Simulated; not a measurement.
# The I–V curve of a Li/BeS/Li junction, part 4 of 5

What current flows through Li/BeS/Li, and is the curve linear and symmetric? Both electrodes are Li bcc(001); the barrier is BeS zinc blende(001) (Be and Be faces). In the first transport cell, after relaxation, the nearest pair of electrode and barrier is Li–Be at 2.36 Å, at a slant, at the lower face and Li–Be at 2.64 Å, at a slant, at the upper one. All share a net of side 3.44 Å, which strains the lower electrode by +0.0 % and the barrier by -0.3 %, against typed lattice constants near PBE's. The first steps treat the bulk electrodes alone.

PBE DFT, plane waves, PAW files (the session's first sound run).

So far. Step 3 (Relaxing the interfaces): The largest force component on a free atom ends at 0.019 eV/Å. At one or more of this run's solves the program warned of density in the dipole ramp over its bound, where dipole, forces and levels can be off. Step 4 (Current against voltage): All 5 points reached self-consistency. On every other mesh point the currents change by up to 6 %. The leads' potential repeats within 17 meV.

### Step 5. The open system: T(E)

This step: PBE DFT, plane waves, PAW files; ballistic transmission by layer matching between semi-infinite leads.

System of this step: Li/BeS/Li. The cell holds 27 atoms: 22 Li, 3 Be and 2 S. Cell: a = 3.440 Å, b = 3.440 Å, c = 56.563 Å, α = 90.0°, β = 90.0°, γ = 90.0°. Regions: left electrode, 11 atoms (11 Li); barrier, 5 atoms (3 Be and 2 S); right electrode, 11 atoms (11 Li). Vacuum lies along c.

The relaxed core is set between ideal electrode layers (this cell holds 5 atomic planes between the electrodes; where that differs from the relaxed slab, whole periods were copied in or cut out without a new relaxation), which the solver continues as semi-infinite leads. A wide energy window on a coarse mesh (10×10) shows where the Fermi level lies against the barrier's bands; the projected density of states shows how far the metals' states reach in.

The input, input.yaml:

```yaml
crystal:
  lattice:
    - [3.44, 0.0, 0.0]
    - [0.0, 3.44, 0.0]
    - [0.0, 0.0, 56.5628360048]
  atoms:
    - { symbol: Li, position: [0.0, 0.0, 0.1237561709] }
    - { symbol: Li, position: [0.5, 0.5, 0.1545850824] }
    - { symbol: Li, position: [0.0, 0.0, 0.1854139939] }
    - { symbol: Li, position: [0.5, 0.5, 0.2162429054] }
    - { symbol: Li, position: [0.0, 0.0, 0.2470718169] }
    - { symbol: Li, position: [0.5, 0.5, 0.2779007284] }
    - { symbol: Li, position: [0.0, 0.0, 0.3087296399] }
    - { symbol: Li, position: [0.5, 0.5, 0.3395585514] }
    - { symbol: Li, position: [0.0, 0.0, 0.3703874629] }
    - { symbol: Li, position: [0.5, 0.5, 0.4012163744] }
    - { symbol: Li, position: [0.0, 0.0, 0.4223808215] }
    - { symbol: Be, position: [0.5, 0.0, 0.4508630985] }
    - { symbol: S, position: [0.0, 0.0, 0.4711676197] }
    - { symbol: Be, position: [0.0, 0.5, 0.4931782352] }
    - { symbol: S, position: [0.5, 0.5, 0.514726006] }
    - { symbol: Be, position: [0.5, 0.0, 0.5356087814] }
    - { symbol: Li, position: [0.0, 0.0, 0.5709849533] }
    - { symbol: Li, position: [0.5, 0.5, 0.5987836256] }
    - { symbol: Li, position: [0.0, 0.0, 0.6296125371] }
    - { symbol: Li, position: [0.5, 0.5, 0.6604414486] }
    - { symbol: Li, position: [0.0, 0.0, 0.6912703601] }
    - { symbol: Li, position: [0.5, 0.5, 0.7220992716] }
    - { symbol: Li, position: [0.0, 0.0, 0.7529281831] }
    - { symbol: Li, position: [0.5, 0.5, 0.7837570946] }
    - { symbol: Li, position: [0.0, 0.0, 0.8145860061] }
    - { symbol: Li, position: [0.5, 0.5, 0.8454149176] }
    - { symbol: Li, position: [0.0, 0.0, 0.8762438291] }
kpoints:
  mp_grid: { grid: [8, 8, 1] }
scf:
  occupations: { method: fermi_dirac, width: 0.1 }
  max_iter: 150
hamiltonian:
  xc: pbe
output:
  transmission:
    kmesh: [10, 10]
    e_range: [-2.5, 2.5]
    de: 0.1
    leads: [[4, 5], [21, 22]]
  dos: { projected: true, e_range: [-6, 5], de: 0.05 }
  write_potential: true
  write_density: true
  volumetric_format: npy
```

Command:

```sh
$ dft run input.yaml --threads 4 --pin off --max-ram 16384MiB --backend cpu --events-out ev --progress --plain --runs-dir out
```

Numbers of over 12 decimals in the logs are rounded to 6 here.

The program printed:

```text
[...]
Crystal: 27 atoms, lattice volume = 669.342 Å³
Basis set: ecut = 420 eV, 13041 PW (Γ)
Bands: 69, of which v1, the nominal top of the filled ones, is band 42 counted from 1 (41 counted from 0)
Symmetry: 4 space group operations
[...]
k-points: 25 of 64
[...]
SCF iter   1: F=—  HF=-6586.603969 eV  |F-HF|=—  |Δ(HF+E_count)|=         —  Δρ=3.40e-3  dr2=2.48e1  ethr=1.77e-3  ⟨swp⟩=12.2  Hψ=11497  notcnv=0  defer=139
[...]
SCF iter   8: F=-6586.450587 eV  HF=-6586.450587 eV  |F-HF|=1.29e-8  |Δ(HF+E_count)|=   2.73e-7  Δρ=1.45e-6  dr2=3.06e-8  ethr=1.19e-10  ⟨swp⟩=17.6  Hψ=7690  notcnv=0
SCF 1 converged in 8 iterations: F = -6586.450587 eV  dr2 = 3.06e-8
[...]
transmission: 141 of 1332 steps passed
transmission: 273 of 1332 steps passed
[...]
transmission: 1332 of 1332 steps passed
[...]
SCF converged after 8 iterations
Free energy (F): -6586.450587 eV
[...]
Internal energy: -6586.101659 eV  (E = F + TS)
E sigma→0 (E₀):  -6586.276123 eV
Entropy (-TS):   -0.348928 eV (-12.923 meV/atom)
Fermi energy:    0.750394 eV
[...]
--- Band table (eV; the first three rows and the last of 25) ---
  k-point 0: bands = [... 38 lower, -1.3045, -1.1603, -0.7012, -0.5046, -0.0020, 0.1939, 0.7982, 1.0064, ... 23 higher]
  k-point 1: bands = [... 38 lower, -1.1388, -1.0356, -0.5416, -0.3943, 0.1389, 0.3053, 0.9256, 1.1256, ... 23 higher]
  k-point 2: bands = [... 38 lower, -0.7167, -0.6879, -0.1622, -0.0645, 0.4809, 0.6349, 1.2224, 1.4145, ... 23 higher]
  k-point 24: bands = [... 38 lower, 1.2638, 1.3293, 1.4764, 1.4971, 1.6616, 1.7347, 1.9797, 2.0256, ... 23 higher]
--- Transmission ---
  basis      : 101 plane waves across, 37 finite elements along
  points     : 36, standing for a mesh of 10 x 10
  energies   : 51 from -2.500000 to 2.500000 eV about the Fermi level, 0.100000 eV apart; the leads are filled to 0.000000 eV, and channels, transmission and decay are at 0.000000 eV
  crystal 0  : Li1, at the sites [4, 5], period 1.7438 Å, over 17.44 Å; its Hamiltonian steps by up to 6.7 meV
    offset         : up to 0.0000 Å between an atom of the period and one for which it stands
    channels       : 1.130000e0 a spin
    conductance    : none, the energies end too early or step too widely for 300 K: set another output.transmission.e_range or a lower de, or, where they end at an eighth of basis.ecutwfc, a higher one
    slowest decay  : 0.1176 /Å at (0.5000, 0.4000)
[...]
channels       : 1.130000e0 a spin
[...]
slowest decay  : 0.1143 /Å at (0.4000, 0.5000)
  junction   : crystal 0 to crystal 1, 15.54 to 40.67 Å
    transmission   : 7.368513e-2 a spin
[...]
```

The job ended after 1.8 min (4 threads of Arm Neoverse V2, shared host; peak memory 2.1 GiB; 6.9 min of CPU time).

This step gave:

| Item | Value |
| --- | --- |
| free energy | -6586.4506 eV |
| Fermi energy | 0.7504 eV |
| level to which the leads are filled | 0 eV from the Fermi level |
| transmission at the Fermi level (a spin, zone mean) | 0.07369 |
| channels of the lower lead | 1.13 |
| channels of the upper lead | 1.13 |
| potential step in the lower lead | 6.7 meV |
| potential step in the upper lead | 6.4 meV |

One spin. The transmission, zone mean by energy, zero at the Fermi level:

energy (eV), transmission, zone mean and a bar from the least value:
```
    -2.50      0.017 
    -2.30      0.021 ##
    -2.20      0.024 ##
    -2.00      0.033 ######
    -1.80      0.052 ############
    -1.60      0.064 #################
    -1.50      0.069 ##################
    -1.30      0.077 #####################
    -1.10      0.092 ###########################
    -1.00      0.102 ##############################
    -0.90      0.099 #############################
    -0.80      0.097 ############################
    -0.60      0.101 ##############################
    -0.40      0.094 ###########################
    -0.30      0.095 ############################
    -0.10      0.073 ####################
     0.00      0.074 ####################
     0.10      0.090 ##########################
     0.30      0.056 ##############
     0.40      0.063 ################
     0.60      0.052 #############
     0.80      0.049 ###########
     0.90      0.049 ###########
     1.10      0.046 ##########
     1.30      0.097 ############################
     1.50      0.060 ###############
     1.60      0.047 ###########
     1.80      0.033 ######
     2.00      0.047 ###########
     2.10      0.060 ###############
     2.20      0.047 ###########
     2.30      0.038 ########
     2.50      0.043 #########
```

One spin. Open channels, zone mean, lower lead = upper lead against energy, zero at the Fermi level:

energy (eV), open channels, zone mean, lower lead = upper lead and a bar from the least value:
```
    -2.50       0.37 
    -2.30       0.45 ###
    -2.00       0.49 ####
    -1.80       0.61 ########
    -1.50       0.69 ##########
    -1.30       0.69 ##########
    -1.10       0.81 ##############
    -0.80       0.89 #################
    -0.60       1.01 ####################
    -0.40       1.01 ####################
    -0.10       1.09 #######################
     0.00       1.13 ########################
     0.10       1.29 #############################
     0.40       1.27 #############################
     0.60       1.31 ##############################
     0.80       1.07 ######################
     1.10       0.91 #################
     1.30       0.99 ####################
     1.50       0.99 ####################
     1.80       0.67 ##########
     2.00       0.51 ####
     2.30       0.43 ##
     2.50       0.47 ###
```

Transmission over k1 and k2. At 0.0000 eV from the Fermi level.

Values, 10 rows by 10 columns:
```
0.000 0.318 0.234 0.007 0.135 0.224 0.135 0.007 0.234 0.318
0.339 0.038 0.025 0.016 0.094 0.127 0.094 0.016 0.025 0.038
0.005 0.013 0.015 0.007 0.001 0.000 0.001 0.007 0.015 0.013
0.117 0.024 0.051 0.002 0.030 0.070 0.030 0.002 0.051 0.024
0.177 0.101 0.061 0.000 0.063 0.128 0.063 0.000 0.061 0.101
0.117 0.024 0.051 0.002 0.030 0.070 0.030 0.002 0.051 0.024
0.005 0.013 0.015 0.007 0.001 0.000 0.001 0.007 0.015 0.013
0.339 0.038 0.025 0.016 0.094 0.127 0.094 0.016 0.025 0.038
0.000 0.318 0.234 0.007 0.135 0.224 0.135 0.007 0.234 0.318
0.000 0.000 0.095 0.009 0.171 0.253 0.171 0.009 0.095 0.000
```
Columns: k1 (b1) from -0.5 to 0.4; rows upwards: k2 (b2) from -0.5 to 0.4.

Open channels of the lower lead over k1 and k2. At 0.0000 eV from the Fermi level.

Ten even steps from '0' (0.00) to '9' (2.00):
```
0555595555
9555555555
9555555555
9555555555
9955555559
9555555555
9555555555
9555555555
0555595555
0099999990
```
Columns: k1 (b1) from -0.5 to 0.4; rows upwards: k2 (b2) from -0.5 to 0.4.

Projected DOS an atom over height of the atomic layer and energy from the Fermi level. Layers: Li Li Li Li Li Li Li Li Li Li Li Be S Be S Be Li Li Li Li Li Li Li Li Li Li Li; projections on atoms miss part of the total, and the computed bands can run out at the top of the range; a column is the mean of 2 neighbouring layers, the last of those left over.

Values in states/eV, 22 rows by 14 columns, each cell a mean:
```
0.01 0.02 0.02 0.03 0.04 0.04 0.12 0.07 0.04 0.03 0.03 0.02 0.02 0.01
0.04 0.08 0.08 0.09 0.09 0.11 0.17 0.13 0.09 0.12 0.09 0.08 0.07 0.03
0.07 0.21 0.26 0.20 0.16 0.14 0.17 0.12 0.11 0.15 0.22 0.23 0.11 0.04
0.06 0.11 0.12 0.13 0.15 0.22 0.11 0.10 0.15 0.21 0.19 0.15 0.11 0.06
0.25 0.08 0.04 0.07 0.10 0.14 0.08 0.08 0.07 0.04 0.04 0.05 0.13 0.35
0.24 0.08 0.06 0.06 0.05 0.08 0.03 0.05 0.04 0.04 0.04 0.06 0.09 0.38
0.03 0.03 0.04 0.04 0.06 0.09 0.02 0.06 0.06 0.05 0.04 0.05 0.04 0.04
0.13 0.11 0.08 0.09 0.11 0.13 0.02 0.08 0.09 0.11 0.10 0.08 0.14 0.13
0.28 0.21 0.21 0.18 0.14 0.12 0.02 0.10 0.17 0.18 0.20 0.20 0.22 0.23
0.36 0.28 0.30 0.30 0.22 0.18 0.03 0.17 0.25 0.29 0.30 0.32 0.31 0.42
0.37 0.30 0.31 0.33 0.21 0.17 0.04 0.21 0.27 0.28 0.29 0.27 0.29 0.44
0.34 0.37 0.32 0.33 0.29 0.22 0.05 0.21 0.36 0.35 0.34 0.34 0.35 0.41
0.32 0.35 0.36 0.32 0.35 0.27 0.07 0.14 0.41 0.36 0.35 0.37 0.34 0.34
0.28 0.28 0.28 0.29 0.32 0.24 0.07 0.06 0.33 0.29 0.29 0.28 0.29 0.25
0.23 0.23 0.24 0.25 0.28 0.14 0.05 0.03 0.24 0.23 0.24 0.25 0.26 0.17
0.15 0.18 0.19 0.17 0.22 0.06 0.03 0.02 0.14 0.19 0.19 0.17 0.21 0.08
0.04 0.10 0.09 0.10 0.08 0.01 0.15 0.32 0.04 0.10 0.09 0.10 0.08 0.02
0.00 0.01 0.01 0.01 0.01 0.01 0.35 0.52 0.00 0.01 0.01 0.01 0.01 0.00
0.00 0.00 0.00 0.00 0.00 0.04 0.72 0.77 0.02 0.00 0.00 0.00 0.00 0.00
0.00 0.00 0.00 0.00 0.00 0.06 0.76 1.15 0.02 0.00 0.00 0.00 0.00 0.00
0.00 0.00 0.00 0.00 0.01 0.11 0.97 0.90 0.02 0.00 0.00 0.00 0.00 0.00
0.00 0.00 0.00 0.00 0.00 0.05 0.42 0.36 0.00 0.00 0.00 0.00 0.00 0.00
```
Columns: height of the atomic layer (Å) from 7.87 to 49.6 (not evenly spaced); rows upwards: energy from the Fermi level (eV) from -6 to 5.

At the Fermi level the transmission is 0.074, as a zone mean for one spin on this coarse mesh. At the Fermi level the layers of this cell's barrier hold from 0.013 to 0.26 states an eV and atom. In the worse lead the potential repeats within 6.7 meV, which the program lets pass.

(Continued in part 5 of 5.)

[Logs are printed without paths, hosts, clocks, repeated set-up lines and the standing remarks that a program may print on its own settings, such as how far it seeks lower states.]

[Hosts, paths, dates, database ids (printed as entryN), source tags and the programs' standing remarks are cut or masked in the printed files.]
